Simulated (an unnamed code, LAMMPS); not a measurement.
# Amorphous SiO1.8 (101 atoms): cost and accuracy of settings, part 2 of 2

Aim: see how far forces, energy, pressure and gap of amorphous SiO1.8 (101 atoms) move when the settings change, and what each change costs. A setting counts as converged where the r.m.s. difference of forces stays under 1 % of the r.m.s. force.

unnamed code; Kohn-Sham DFT, PBE, PAW (set soft_2), plane waves.

The cell: 36 Si and 65 O. The quench rate of 20 K/ps far exceeds what a furnace or splat quench reaches. The network of bonds at the start is that of the classical potential that made the cell. Only the Γ point is sampled, in a cell whose shortest periodic width is 12 Å.

So far, spacing of highest filled and lowest empty level: step 10 (the reference in detail) 0.166.

### 11. Structure statistics

These statistics describe the geometry on which the runs were made.

Density 2.19 g/cm³, 15.43 Å³ an atom.

Pair distribution functions g(r), in bins of 0.1 Å:

| r (Å) | total | O-O | O-Si | Si-Si |
| --- | --- | --- | --- | --- |
| 1.55 | 0.00 | 0.00 | 0.00 | 0.00 |
| 1.65 | 9.44 | 0.00 | 20.60 | 0.00 |
| 1.75 | 2.42 | 0.00 | 5.28 | 0.00 |
| 1.85 | 0.07 | 0.00 | 0.16 | 0.00 |
| 1.95 | 0.12 | 0.30 | 0.00 | 0.00 |
| 2.05 | 0.06 | 0.14 | 0.00 | 0.00 |
| 2.15 | 0.16 | 0.38 | 0.00 | 0.00 |
| 2.25 | 0.05 | 0.11 | 0.00 | 0.00 |
| 2.35 | 0.35 | 0.85 | 0.00 | 0.00 |
| 2.45 | 0.36 | 0.78 | 0.00 | 0.33 |
| 2.55 | 0.81 | 1.96 | 0.00 | 0.00 |
| 2.65 | 1.70 | 4.10 | 0.00 | 0.00 |
| 2.75 | 1.32 | 3.11 | 0.07 | 0.00 |
| 2.85 | 1.08 | 2.32 | 0.13 | 0.48 |
| 2.95 | 1.04 | 1.62 | 0.30 | 1.77 |
| 3.05 | 0.55 | 0.63 | 0.29 | 1.23 |
| 3.15 | 1.45 | 0.41 | 0.54 | 8.11 |
| 3.25 | 0.71 | 0.22 | 0.50 | 3.08 |
| 3.35 | 0.65 | 0.62 | 0.61 | 0.85 |
| 3.45 | 0.67 | 0.45 | 0.98 | 0.32 |
| 3.55 | 0.73 | 0.61 | 1.05 | 0.00 |
| 3.65 | 0.84 | 0.53 | 1.35 | 0.00 |
| 3.75 | 0.93 | 0.37 | 1.57 | 0.41 |
| 3.85 | 1.02 | 0.59 | 1.54 | 0.52 |
| 3.95 | 0.99 | 0.71 | 1.46 | 0.24 |
| 4.05 | 0.95 | 0.65 | 1.39 | 0.35 |
| 4.15 | 1.04 | 0.78 | 1.39 | 0.67 |
| 4.25 | 1.39 | 1.21 | 1.67 | 0.95 |
| 4.35 | 1.14 | 1.08 | 1.29 | 0.81 |
| 4.45 | 1.08 | 0.98 | 1.20 | 0.96 |
| 4.55 | 0.97 | 0.91 | 1.02 | 1.02 |
| 4.65 | 0.87 | 0.79 | 0.78 | 1.42 |
| 4.75 | 0.73 | 1.04 | 0.52 | 0.51 |
| 4.85 | 0.92 | 1.03 | 0.81 | 0.98 |
| 4.95 | 1.03 | 1.53 | 0.63 | 0.86 |
| 5.05 | 1.12 | 1.47 | 0.79 | 1.13 |
| 5.15 | 1.11 | 1.44 | 0.84 | 1.01 |
| 5.25 | 0.92 | 1.07 | 0.64 | 1.46 |
| 5.35 | 1.22 | 1.37 | 1.04 | 1.34 |
| 5.45 | 0.96 | 1.17 | 0.82 | 0.78 |
| 5.55 | 1.03 | 0.84 | 1.07 | 1.49 |
| 5.65 | 1.01 | 0.98 | 0.93 | 1.44 |
| 5.75 | 1.01 | 0.96 | 1.14 | 0.75 |

Bonds by pair of elements; cutoffs follow the first minimum of g(r), held within bounds set by covalent radii, and pairs that aren't listed don't count as bonded:

| pair A-B | cutoff (Å) | bonds | mean length (Å) | spread (Å) | shortest (Å) | B about A | A about B |
| --- | --- | --- | --- | --- | --- | --- | --- |
| O-Si | 2.16 | 137 | 1.67 | 0.04 | 1.62 | 2.11 | 3.81 |
| Si-Si | 2.51 | 1 | 2.44 | 0 | 2.44 | 0.056 | 0.056 |

How many atoms have how many bonded neighbours:

| element | mean | 2 | 3 | 4 | 5 |
| --- | --- | --- | --- | --- | --- |
| O | 2.11 | 58 | 7 | 0 | 0 |
| Si | 3.86 | 0 | 8 | 25 | 3 |

Oxygen atoms by the number of network formers (Si, P, Ge, B, Al, As, Ga) bound to them:

| network formers bound to O | O atoms | per cent |
| --- | --- | --- |
| 0 | 0 | 0 |
| 1 | 0 | 0 |
| 2 | 58 | 89.2 |
| 3 | 7 | 10.8 |

Network units: each former by its oxygen neighbours and how many of them bridge to another former:

| former | O neighbours | bridging O | atoms |
| --- | --- | --- | --- |
| Si | 3 | 3 | 10 |
| Si | 4 | 4 | 23 |
| Si | 5 | 5 | 3 |

Rings of the network by King's shortest-path rule, up to 12 atoms, one path for each pair of neighbours; H, halogens, alkali and alkaline-earth atoms are left out, and the last column divides by all other atoms, bonded or not:

| ring size (atoms) | rings | per network atom |
| --- | --- | --- |
| 6 | 2 | 0.02 |
| 7 | 1 | 0.01 |
| 8 | 13 | 0.129 |
| 9 | 1 | 0.01 |
| 10 | 11 | 0.109 |
| 11 | 1 | 0.01 |
| 12 | 27 | 0.267 |

First main peaks of g(r), for some of the pairs, lie near 2.7 Å (O-O), 1.7 Å (O-Si) and 3.2 Å (Si-Si). Counting bonds as in the table, 89 % of O atoms have 2 and 69 % of Si atoms have 4 bonded neighbours. 89 % of the oxygens bridge two formers (Si) and 0 % are non-bridging; 11 % join three. The commonest Si unit has 4 oxygens, 4 of them shared with other formers (23 of 36 atoms). Rings of 12 atoms are the most common (48 % of those counted); sizes run from 6 to 12, where the search stops.

A closer look about Si6, which has 3 bonded neighbours where the commonest count for Si is 4: 13 atoms, nearest first, numbered in the order of the input, with positions taken from that point.

| atom | x | y | z | distance (Å) | bonds | Löwdin charge (e) | Fx | Fy | Fz (eV/Å) |
| --- | --- | --- | --- | --- | --- | --- | --- | --- | --- |
| Si6 | 0.00 | 0.00 | 0.00 | 0.00 | 3 | 1.12 | 1.42 | -0.60 | 3.29 |
| O55 | -0.01 | -1.39 | 0.83 | 1.62 | 2 | -0.75 | 0.32 | -0.74 | -1.32 |
| O39 | -1.11 | 1.28 | 0.30 | 1.72 | 3 | -0.74 | -3.03 | 1.35 | 1.68 |
| O83 | 0.97 | -0.06 | -1.42 | 1.72 | 3 | -0.72 | 2.32 | -1.60 | -3.11 |
| Si11 | -1.45 | 2.35 | -0.98 | 2.93 | 4 | 1.69 | 0.07 | 2.02 | -0.94 |
| Si28 | 1.08 | 1.31 | -2.44 | 2.98 | 4 | 1.72 | 1.37 | 3.16 | -2.11 |
| O66 | -0.34 | 2.06 | -2.14 | 3.00 | 2 | -0.76 | -0.12 | -0.81 | -0.02 |
| Si5 | 1.82 | -1.49 | -1.87 | 3.01 | 4 | 1.58 | -2.51 | -3.15 | -2.14 |
| Si32 | -1.98 | 1.63 | 1.78 | 3.12 | 4 | 1.65 | -1.20 | 2.60 | 2.81 |
| Si17 | 0.35 | -2.20 | 2.22 | 3.15 | 4 | 1.58 | -1.89 | 2.38 | 1.21 |
| O52 | 1.79 | -2.74 | -0.80 | 3.36 | 2 | -0.71 | 0.65 | 2.11 | -0.67 |
| O96 | 1.59 | -1.24 | 2.81 | 3.46 | 2 | -0.75 | 0.33 | 0.18 | 0.20 |
| O45 | -2.34 | 0.20 | 2.55 | 3.47 | 2 | -0.76 | 0.40 | 0.40 | -0.74 |

The column of bonds counts only the pairs O-Si within 2.16 Å, Si-Si within 2.51 Å; other neighbours, such as metal atoms beside each other in a compound, aren't counted, and periodic images can show an atom twice.

### 12. Summary of results

| Item | Value |
| --- | --- |
| free energy per atom | -592.3051 eV/atom |
| pressure | 0.7835 GPa |
| r.m.s. force component | 1.612 eV/Å |
| gap (highest filled to lowest empty level) | 0.1659 eV |
| wall time of the 6 DFT runs | 7.1 min |

No finished run tests a higher cutoff or a denser k-mesh on its own, so convergence there is open. Of the numerical variants, support functions medium (0.040 %) stays within 1 % of the reference; scf.occupations.method = "methfessel_paxton" and scf.occupations.width = 0.1 (1.0 %) lies over 1 %. Among the changes of functional, dispersion, potentials or spin set against this reference, functional r2SCAN (500 eV) moves the forces most, by 172 meV/Å r.m.s. (11 %). At 101 atoms the run with support functions medium takes roughly 7.4 times the time of plane waves (whose run also made extra analyses, so the like-for-like ratio is larger), in 16 SCF cycles against 15. In energy the support functions at preset levels lie below plane waves at 420 eV. Their grid holds more waves than that cutoff, so part of the difference is likely the reference's own basis error.

The highest filled and lowest empty levels differ by 0.166 eV (at Γ alone); a semilocal functional tends to put such gaps too low. In a disordered cell it changes from sample to sample, and tail or defect levels can set it. Counting bonds as in the table, 89 % of O atoms have 2 and 69 % of Si atoms have 4 bonded neighbours. 89 % of the oxygens bridge two formers (Si) and 0 % are non-bridging; 11 % join three.

Caveats: The geometry was minimised with a classical potential after classical dynamics and isn't relaxed at this level: its force components are 1.6 eV/Å r.m.s. The stress is far from hydrostatic: its diagonal is -1.2, 1.1, 2.5 GPa, compression counted positive.

Measured cost of this study's runs, whether or not they are used above (Si36O65, 101 atoms), on shared hosts:

| program | run | level | k-mesh | cutoff | hardware | runs | wall time |
| --- | --- | --- | --- | --- | --- | --- | --- |
| unnamed code | SCF and DOS | PBE | 1×1×1 | 420 eV | 4 threads of Arm Neoverse V1 | 2 | 28 to 30 s each |
| unnamed code | SCF and DOS | PBE, medium-accuracy support functions | 1×1×1 | 464 eV | 4 threads of Arm Neoverse V1 | 1 | 3.7 min |
| unnamed code | SCF and DOS | BLYP | 1×1×1 | 420 eV | 4 threads of Arm Neoverse V1 | 1 | 27 s |
| unnamed code | SCF and DOS | – | 1×1×1 | 420 eV | 4 threads of Arm Neoverse V1 | 1 | 45 s |
| unnamed code | SCF and DOS | r2SCAN | 1×1×1 | 500 eV | 4 threads of Arm Neoverse V1 | 1 | 77 s |

[Hosts, paths, dates, database ids (printed as entryN), source tags and the programs' standing remarks are cut or masked in the printed files.]
